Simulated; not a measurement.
## Gap series from Cu(100) / 4.0 Å vacuum / Cu(100)

Aim: how fast does the conductance fall with the vacuum gap, starting from Cu(100) / 4.0 Å vacuum / Cu(100)?

Calculated with an electronic-structure code; plane-wave DFT, PBE, PAW files; density and current solved under bias between two reservoirs (Landauer), atoms on ideal sites; PAW set soft_1.

### 1. Set-up

The cell holds 28 atoms: 28 Cu. Its edges and angles: a = 2.556 Å, b = 2.556 Å, c = 64.994 Å, α = 90.0°, β = 90.0°, γ = 90.0°. It derives from Cu. Regions: left lead, 14 atoms (14 Cu); right lead, 14 atoms (14 Cu). Vacuum lies along c.

### 2. The sweep at 4.0 Å

The density is solved on a 8×8 mesh with one point along the slab's normal, since vacuum closes the cell; the transmission takes a finer 16×16 mesh, because tunnelling weighs small parts of the zone. The current is taken at 300 K, and the energy step of 0.036 eV resolves that Fermi function; the density is filled with the wider smearing of 0.1 eV, which the coarser mesh needs. The outer part of each lead acts as a reservoir.

The input, input.yaml:

```yaml
crystal:
  lattice:
    - [2.5561627297, 0.0, 0.0]
    - [0.0, 2.5561627297, 0.0]
    - [0.0, 0.0, 64.99448]
  atoms:
    - { symbol: Cu, position: [0.0, 0.0, 0.107701454] }
    - { symbol: Cu, position: [0.5, 0.5, 0.1355112003] }
    - { symbol: Cu, position: [0.0, 0.0, 0.1633209466] }
    - { symbol: Cu, position: [0.5, 0.5, 0.1911306929] }
    - { symbol: Cu, position: [0.0, 0.0, 0.2189404392] }
    - { symbol: Cu, position: [0.5, 0.5, 0.2467501856] }
    - { symbol: Cu, position: [0.0, 0.0, 0.2745599319] }
    - { symbol: Cu, position: [0.5, 0.5, 0.3023696782] }
    - { symbol: Cu, position: [0.0, 0.0, 0.3301794245] }
    - { symbol: Cu, position: [0.5, 0.5, 0.3579891708] }
    - { symbol: Cu, position: [0.0, 0.0, 0.3857989171] }
    - { symbol: Cu, position: [0.5, 0.5, 0.4136086634] }
    - { symbol: Cu, position: [0.0, 0.0, 0.4414184097] }
    - { symbol: Cu, position: [0.5, 0.5, 0.469228156] }
    - { symbol: Cu, position: [0.5, 0.5, 0.530771844] }
    - { symbol: Cu, position: [0.0, 0.0, 0.5585815903] }
    - { symbol: Cu, position: [0.5, 0.5, 0.5863913366] }
    - { symbol: Cu, position: [0.0, 0.0, 0.6142010829] }
    - { symbol: Cu, position: [0.5, 0.5, 0.6420108292] }
    - { symbol: Cu, position: [0.0, 0.0, 0.6698205755] }
    - { symbol: Cu, position: [0.5, 0.5, 0.6976303218] }
    - { symbol: Cu, position: [0.0, 0.0, 0.7254400681] }
    - { symbol: Cu, position: [0.5, 0.5, 0.7532498144] }
    - { symbol: Cu, position: [0.0, 0.0, 0.7810595608] }
    - { symbol: Cu, position: [0.5, 0.5, 0.8088693071] }
    - { symbol: Cu, position: [0.0, 0.0, 0.8366790534] }
    - { symbol: Cu, position: [0.5, 0.5, 0.8644887997] }
    - { symbol: Cu, position: [0.0, 0.0, 0.892298546] }
kpoints:
  mp_grid: { grid: [8, 8, 1] }
hamiltonian:
  xc: pbe
  pseudopotentials: { kind: paw, paw: { folder: soft_1 } }
scf:
  occupations: { method: fermi_dirac, width: 0.1 }
  max_iter: 80
output:
  current_voltage:
    leads: [[6, 8], [20, 22]]
    bias: [0.4, 0.8]
    kmesh: [16, 16]
    de: 0.036
    electrode_ends: [13, 14]
  write_potential: true
  write_density: true
  volumetric_format: npy
  elf: true
```

Started as:

```console
$ dft run input.yaml --threads 4 --pin off --max-ram 15360MiB --backend cpu --events-out ev --progress --plain --runs-dir out
```

Numbers of over 12 decimals in the logs are rounded to 6 here.

Output:

```text
Engine: dft, aarch64-unknown-linux-gnu
Pseudopotentials: kind: paw
Pseudopotential: Cu, paw, valence charge 19, recommended cutoff 420 eV (normal), soft_1/Cu.paw
Functional definition: PBE
  parameter kappa = 0.804
  parameter beta = 0.066725
  exchange = pbe_x(kappa = kappa, mu = beta*pi^2/3)
  correlation = pbe_c(beta = beta)
Crystal: 28 atoms, lattice volume = 424.672 Å³
Basis set: ecut = 420 eV, 8373 PW (Γ)
Bands: 320, of which v1, the nominal top of the filled ones, is band 266 counted from 1 (265 counted from 0)
Symmetry: 16 space group operations
Space group: P4/mmm (ITA 123), of the structure as read, at distance tolerance 7.5e-5 Å
k-points: 15 of 64
Non-local potential: Cu, projectors of the file, l = 0: 3, l = 1: 2, l = 2: 3, l = 3: 1
PAW form: soft (Blöchl's): semilocal exchange-correlation on the pseudo side does not see the compensation charge
PAW one-centre angular grid: Cu, 590 points (default); XC on 64 Gauss nodes
Initial density: superposition of atomic densities (neutral atoms: chi_scale 0, normalization atom)
Initial wavefunctions: pseudopotential atomic-orbital guess
Functional: x = pbe(κ = 0.804, μ = 0.219515), c = pbe(β = 0.066725)
SCF iter   1: F=—  HF=-185527.383630 eV  |F-HF|=—  |Δ(HF+E_count)|=         —  Δρ=2.32e-1  dr2=1.38e2  ethr=3.10e-3  ⟨swp⟩=5.4  Hψ=16477  notcnv=0  defer=248
preconditioner: auto → LDOS  [metal: Δε(μ)=0.023 eV  Ē_g=8.800 eV  σ=0.100 eV  W_gap=0.06  n_scr=174 (ndim 8)  ℏωp=31.6 eV  f_vac=0.208  D(μ)=16.58/eV (n_scr^D=138)  β→1.0]
SCF iter   2: F=—  HF=-185664.933296 eV  |F-HF|=—  |Δ(HF+E_count)|=    1.38e2  Δρ=4.63e-1  dr2=5.23e2  ethr=3.10e-3  ⟨swp⟩=4.0  Hψ=14675  notcnv=0  defer=547  recentre
SCF iter   3: F=—  HF=-185504.545296 eV  |F-HF|=—  |Δ(HF+E_count)|=    1.60e2  Δρ=6.02e-2  dr2=1.03e1  ethr=3.10e-3  ⟨swp⟩=4.0  Hψ=12352  notcnv=0  defer=566
SCF iter   4: F=—  HF=-185502.729923 eV  |F-HF|=—  |Δ(HF+E_count)|=    1.82e0  Δρ=1.35e-2  dr2=4.78e-1  ethr=1.93e-3  ⟨swp⟩=2.4  Hψ=7704  notcnv=0  defer=540
SCF iter   5: F=—  HF=-185502.705438 eV  |F-HF|=—  |Δ(HF+E_count)|=   2.45e-2  Δρ=8.52e-3  dr2=2.23e-1  ethr=8.98e-5  ⟨swp⟩=2.1  Hψ=9200  notcnv=0  defer=544
SCF iter   6: F=—  HF=-185502.698073 eV  |F-HF|=—  |Δ(HF+E_count)|=   7.37e-3  Δρ=2.63e-3  dr2=2.06e-2  ethr=4.19e-5  ⟨swp⟩=2.0  Hψ=6398  notcnv=0  defer=544
SCF iter   7: F=—  HF=-185502.700231 eV  |F-HF|=—  |Δ(HF+E_count)|=   2.16e-3  Δρ=7.46e-4  dr2=1.71e-3  ethr=3.87e-6  ⟨swp⟩=2.0  Hψ=6673  notcnv=0  defer=544
SCF iter   8: F=—  HF=-185502.701300 eV  |F-HF|=—  |Δ(HF+E_count)|=   1.07e-3  Δρ=5.22e-4  dr2=7.29e-4  ethr=3.22e-7  ⟨swp⟩=2.2  Hψ=6808  notcnv=0  defer=544
SCF iter   9: F=—  HF=-185502.701253 eV  |F-HF|=—  |Δ(HF+E_count)|=   4.73e-5  Δρ=1.05e-4  dr2=5.90e-5  ethr=1.37e-7  ⟨swp⟩=2.1  Hψ=6466  notcnv=0  defer=544
SCF iter  10: F=—  HF=-185502.701428 eV  |F-HF|=—  |Δ(HF+E_count)|=   1.75e-4  Δρ=5.29e-5  dr2=1.85e-5  ethr=1.11e-8  ⟨swp⟩=2.3  Hψ=6728  notcnv=0  defer=544
SCF iter  11: F=—  HF=-185502.701430 eV  |F-HF|=—  |Δ(HF+E_count)|=   1.86e-6  Δρ=3.47e-5  dr2=6.54e-6  ethr=3.48e-9  ⟨swp⟩=2.0  Hψ=6168  notcnv=0  defer=544
SCF iter  12: F=—  HF=-185502.701431 eV  |F-HF|=—  |Δ(HF+E_count)|=   8.79e-7  Δρ=2.02e-5  dr2=3.41e-6  ethr=1.23e-9  ⟨swp⟩=2.0  Hψ=5970  notcnv=0  defer=544
SCF iter  13: F=—  HF=-185502.701431 eV  |F-HF|=—  |Δ(HF+E_count)|=   5.98e-7  Δρ=8.12e-6  dr2=2.96e-7  ethr=6.41e-10  ⟨swp⟩=2.0  Hψ=6046  notcnv=0  defer=544
SCF iter  14: F=-185502.701431 eV  HF=-185502.701431 eV  |F-HF|=3.34e-8  |Δ(HF+E_count)|=   1.71e-8  Δρ=2.24e-6  dr2=2.42e-8  ethr=1.88e-11  ⟨swp⟩=11.7  Hψ=21641  notcnv=0
SCF 1 converged in 14 iterations: F = -185502.701431 eV  dr2 = 2.42e-8
  greatest PAW one-centre occupation: 1.000 electrons in one spin orbital (limit 2), on the Cu atom at site 14 (counted from 0), in its partial waves of l = 0
bias +0 V, iteration  1: dr2 6.78e-2 eV, mean Fermi level 11.7574 eV
bias +0 V, iteration  2: dr2 1.48e-3 eV, mean Fermi level 11.7555 eV
bias +0 V, iteration  3: dr2 4.54e-3 eV, mean Fermi level 11.7582 eV
bias +0 V, iteration  4: dr2 1.60e-4 eV, mean Fermi level 11.7577 eV
bias +0 V, iteration  5: dr2 4.01e-5 eV, mean Fermi level 11.7579 eV
bias +0 V, iteration  6: dr2 3.24e-6 eV, mean Fermi level 11.7579 eV
bias +0 V, iteration  7: dr2 3.60e-7 eV, mean Fermi level 11.7580 eV
bias +0 V, iteration  8: dr2 7.39e-8 eV, mean Fermi level 11.7580 eV
bias +0.4 V, iteration  1: dr2 1.06e2 eV, mean Fermi level 11.7703 eV
bias +0.4 V, iteration  2: dr2 3.29e1 eV, mean Fermi level 11.7578 eV
bias +0.4 V, iteration  3: dr2 8.61e-1 eV, mean Fermi level 11.7663 eV
bias +0.4 V, iteration  4: dr2 1.12e-2 eV, mean Fermi level 11.7576 eV
bias +0.4 V, iteration  5: dr2 8.03e-4 eV, mean Fermi level 11.7572 eV
bias +0.4 V, iteration  6: dr2 2.37e-4 eV, mean Fermi level 11.7576 eV
bias +0.4 V, iteration  7: dr2 5.25e-5 eV, mean Fermi level 11.7576 eV
bias +0.4 V, iteration  8: dr2 7.06e-6 eV, mean Fermi level 11.7576 eV
bias +0.4 V, iteration  9: dr2 8.75e-7 eV, mean Fermi level 11.7576 eV
bias +0.4 V, iteration 10: dr2 7.87e-8 eV, mean Fermi level 11.7576 eV
bias +0.8 V, iteration  1: dr2 8.26e-3 eV, mean Fermi level 11.7599 eV
bias +0.8 V, iteration  2: dr2 2.16e-3 eV, mean Fermi level 11.7590 eV
bias +0.8 V, iteration  3: dr2 1.85e-4 eV, mean Fermi level 11.7585 eV
bias +0.8 V, iteration  4: dr2 6.27e-6 eV, mean Fermi level 11.7585 eV
bias +0.8 V, iteration  5: dr2 1.75e-5 eV, mean Fermi level 11.7586 eV
bias +0.8 V, iteration  6: dr2 1.78e-6 eV, mean Fermi level 11.7584 eV
bias +0.8 V, iteration  7: dr2 3.54e-7 eV, mean Fermi level 11.7585 eV
bias +0.8 V, iteration  8: dr2 5.64e-8 eV, mean Fermi level 11.7585 eV
transmission: 158 of 1575 steps passed
transmission: 315 of 1575 steps passed
[...]
transmission: 1575 of 1575 steps passed
WARN: The output density's exchange-correlation potential varies sharply where the density is thin. Do not read a vacuum level from v_tot or v_xc, or from such a field of the output density. On a cell that repeats whose density bears no net charge and no dipole along the vacuum's axis use v_es (v_loc + v_h of the components); under efield.dipole_correction with no amplitude use v_es + v_field, which holds any externa [...]
SCF converged after 14 iterations
Free energy (F): -185502.701431 eV
Harris-Foulkes:  -185502.701431 eV  (|F-HF|=3.34e-8)
Internal energy: -185502.330883 eV  (E = F + TS)
E sigma→0 (E₀):  -185502.516157 eV
Entropy (-TS):   -0.370548 eV (-13.234 meV/atom)
Fermi energy:    11.750833 eV
--- Per-component energies (eV) ---
  E_band       = -12697.605287
  E_kinetic    = 7323.583991
  E_local      = -1406989.367393  (includes V_loc(G=0)·N_el)
  E_nonlocal   = 24933.504994
  E_hartree    = 692651.388838
  E_xc         = -1925.558076
  E_vxc        = -2485.863588  (∫ρ·V_xc dr)
  E_paw        = -50832.358396  (= ΣΔE_a)
  E_vpaw       = -20782.358562  (= ΣTr[D̂ρ^β])
  E_aug_tail   = 0.028593  (compensation charges beyond the density's cutoff)
  E_ewald      = 549336.446567
  E_smearing   = -0.370548  (= −TS)
  E_closure    = -0.000000  (closes the sum)
  Σ components = -185502.701431   (vs F -185502.701431, Δ=0.00e0)
--- Band table (eV; the first three rows and the last of 15) ---
  k-point 0: bands = [... 262 lower, 10.2778, 10.2790, 10.2790, 10.2888, 10.2888, 10.2888, 10.2889, 10.3011, ... 50 higher]
  k-point 1: bands = [... 262 lower, 10.2070, 10.2330, 10.2378, 10.2379, 10.2994, 10.2994, 10.2996, 10.3007, ... 50 higher]
  k-point 2: bands = [... 262 lower, 10.2621, 10.2622, 10.2631, 10.2650, 10.2997, 10.3873, 10.7961, 10.9090, ... 50 higher]
  k-point 14: bands = [... 262 lower, 14.2835, 14.2835, 14.9346, 14.9346, 14.9544, 14.9544, 15.6907, 15.6907, ... 50 higher]
--- Current–voltage curve ---
  leads      : [6, 8] from 7.00 to 30.50 and [20, 22] from 34.50 to 57.99 Å, reservoirs outside 21.95 and 43.04
  electrodes : end at 30.50 and 34.50 Å
  density    : 322 bands, filled at a thermal energy of 1.000e-1 eV; current at 300 K
  bias (V)   current (A)   every other point   every other energy   edges, levels   drop (V)   electrons moved   misfit (meV)   iterations
        +0      0.0000e0            0.0000e0             0.0000e0        0.0000e0     +0.000            0.00e0           36.8   8
      +0.4     6.5270e-6           6.4075e-6            6.5269e-6      6.6533e-11     +0.358           6.07e-3           37.0   10
      +0.8     1.3085e-5           1.2858e-5            1.3085e-5      4.7943e-10     +0.712           1.23e-2           37.5   8
  At 0 V the conductance is 1.6353e-5 S, 2.5027e14 S/m².
```

Elapsed: 13 min, on 4 threads of Arm Neoverse V1, shared host; peak memory 5.1 GiB.

In the SCF lines HF is the Harris–Foulkes energy and dr2 the Hartree energy of the density residual, in eV; the loop may stop once dr2 is under the threshold and the program's other checks hold. Hψ counts applications of the Hamiltonian.

This step gave:

| Quantity | Value |
| --- | --- |
| free energy | -185502.7014 eV |
| energy at zero smearing | -185502.5162 eV |
| Fermi energy | 11.75 eV |
| conductance at 0 V | 2.50e14 S/m² |
| conductance at 0 V per cell | 0.2111 G₀ |
| current at 0.4 V | 6.53e-6 A |
| voltage drop at 0.4 V | 0.3580 V |
| current at 0.8 V | 1.31e-5 A |
| voltage drop at 0.8 V | 0.7118 V |
| cell area | 6.534 Å² |
| I/V at the lowest positive bias, per cell | 0.2106 G₀ |

Cell area 6.534 Å². Table of current through one cell, I by bias:

```tsv
bias (V)	current through one cell, I (μA)
0.000	0
0.400	6.53
0.800	13.1
```

Curves for up to five of the biases; the window between the two Fermi levels is ±V/2. Table of transmission per spin, zone mean by energy, zero at the mean Fermi level; read off at these points:

```tsv
energy (eV)	0 V	0.4 V	0.8 V
-0.684	-	-	0.160
-0.612	-	-	0.165
-0.540	-	-	0.170
-0.504	-	-	0.172
-0.432	-	0.178	0.178
-0.360	-	0.182	0.182
-0.288	0.188	0.188	0.187
-0.216	0.193	0.191	0.190
-0.180	0.196	0.196	0.196
-0.108	0.202	0.201	0.202
-0.036	0.205	0.206	0.207
0.000	0.211	0.211	0.211
0.036	0.214	0.214	0.214
0.108	0.220	0.220	0.220
0.180	0.223	0.227	0.226
0.216	0.231	0.230	0.230
0.288	0.237	0.237	0.236
0.360	-	0.244	0.243
0.432	-	0.251	0.246
0.504	-	-	0.249
0.540	-	-	0.253
0.612	-	-	0.259
0.684	-	-	0.265
```

The open channels of the leads at 0 V, zone mean by energy, zero at the Fermi level:

```tsv
energy (eV)	channels left	channels right
-0.288	0.895	0.895
-0.252	0.863	0.863
-0.216	0.863	0.863
-0.180	0.879	0.879
-0.144	0.895	0.895
-0.108	0.895	0.895
-0.072	0.895	0.895
-0.036	0.863	0.863
0.000	0.926	0.926
0.036	0.926	0.926
0.072	0.926	0.926
0.108	0.926	0.926
0.144	0.926	0.926
0.180	0.895	0.895
0.216	0.926	0.926
0.252	0.926	0.926
0.288	0.926	0.926
```

The Hartree potential energy less that at 0 V, planar mean by z:

```tsv
z (Å)	0.4 V (eV)	0.8 V (eV)
0.0	0.0011	0.0064
2.5	0.0902	0.185
5.0	0.176	0.354
7.5	0.198	0.396
10.0	0.195	0.390
12.5	0.192	0.383
15.0	0.183	0.365
17.5	0.182	0.362
20.0	0.179	0.354
22.5	0.174	0.346
25.0	0.178	0.353
27.5	0.174	0.344
30.0	0.168	0.338
32.5	0.00123	0.0115
35.0	-0.154	-0.316
37.5	-0.178	-0.356
40.0	-0.185	-0.368
42.5	-0.178	-0.354
45.0	-0.182	-0.363
47.5	-0.184	-0.368
50.0	-0.184	-0.368
52.5	-0.193	-0.385
55.0	-0.195	-0.391
57.5	-0.198	-0.397
60.0	-0.175	-0.347
62.5	-0.0878	-0.172
```

Electrostatic potential energy in the ca plane at fractional y = 0.000, with atoms of Cu within 0.2 Å of it. With pseudopotentials it is smooth inside the atoms' cores, unlike the true potential.

Values in eV, 5 rows by 16 columns, each cell a mean:
```
-44   5  14 -21 -29  13   9 -41  -6  14  -7 -40  10  16  16  16
 -2  11  12   5   3  12  12  -1   9  12   9  -1  14  16  16  16
 10  13  12  12  11  12  12  10  12  11  12  10  15  16  16  16
-18  10  13  -4  -9  13  11 -16   4  13   4 -16  13  16  16  16
-53   3  14 -28 -37  13   8 -50 -11  14 -11 -49   9  16  16  16
```
Columns run along c (16.0 Å, from fractional 0.72 to 0.97 of the cell; values clipped at the 3rd and 97th percentile), rows up along a (2.6 Å). Atoms in or near the plane, at fractional coordinates: Cu at (0.73, 0.00), Cu at (0.78, 0.00), Cu at (0.84, 0.00), Cu at (0.89, 0.00).

Valence density in the ca plane at fractional y = 0.000, with atoms of Cu within 0.2 Å of it. It is the smooth field of the valence electrons, not physical close to the nuclei.

Ten steps, logarithmic in the rise over the least value, from '0' (0 e/Å³) to '9' (55 e/Å³), each cell a mean:
```
78620000147851000014885100001488510000000000
45310000024531000002452100001245200000000000
11100000011110000001111000000111100000000000
00000000000000000000000000000000000000000000
11000000001100000000110000000011000000000000
23210000013321000001331000000133100000000000
67510000136741000013774100001377410000000000
99720000149962000015996200001599610000000000
```
Columns run along c (16.0 Å, from fractional 0.72 to 0.97 of the cell), rows up along a (2.6 Å). Atoms in or near the plane, at fractional coordinates: Cu at (0.73, 0.00), Cu at (0.78, 0.00), Cu at (0.84, 0.00), Cu at (0.89, 0.00).

ELF in the ca plane at fractional y = 0.000, with atoms of Cu within 0.2 Å of it. It is the smooth field of the valence electrons, not physical close to the nuclei.

Ten even steps from '0' (0.00) to '9' (0.70), each cell a mean:
```
46222333224622233322562223322256221110000000
22223333222222333322222233332222222110000000
22233333322223333332222333333222222110000000
32344333433234333343323433334333332110000000
22233333332223333333222333333322222110000000
22223333322222333332222233332222222110000000
34222333223422333322342233332234221110000000
79322333227932233322792223322289221110000000
```
Columns run along c (16.0 Å, from fractional 0.72 to 0.97 of the cell), rows up along a (2.6 Å). Atoms in or near the plane, at fractional coordinates: Cu at (0.73, 0.00), Cu at (0.78, 0.00), Cu at (0.84, 0.00), Cu at (0.89, 0.00).

I/V at 0.4 V is 0.2106 G0 per cell.

By hand: at 0.8 V the transmission averages 0.211 per spin between −V/2 and V/2, so I ≈ G0 T V = 7.748×10⁻⁵ S × 0.211 × 0.8 V = 1.3e-5 A, against 1.3e-5 A from the program's sum.

[end of part 1 of 2]

[Logs are printed without paths, hosts, clocks, repeated set-up lines and the standing remarks that a program may print on its own settings, such as how far it seeks lower states.]

[Hosts, paths, dates, database ids (printed as entryN), source tags and the programs' standing remarks are cut or masked in the printed files.]
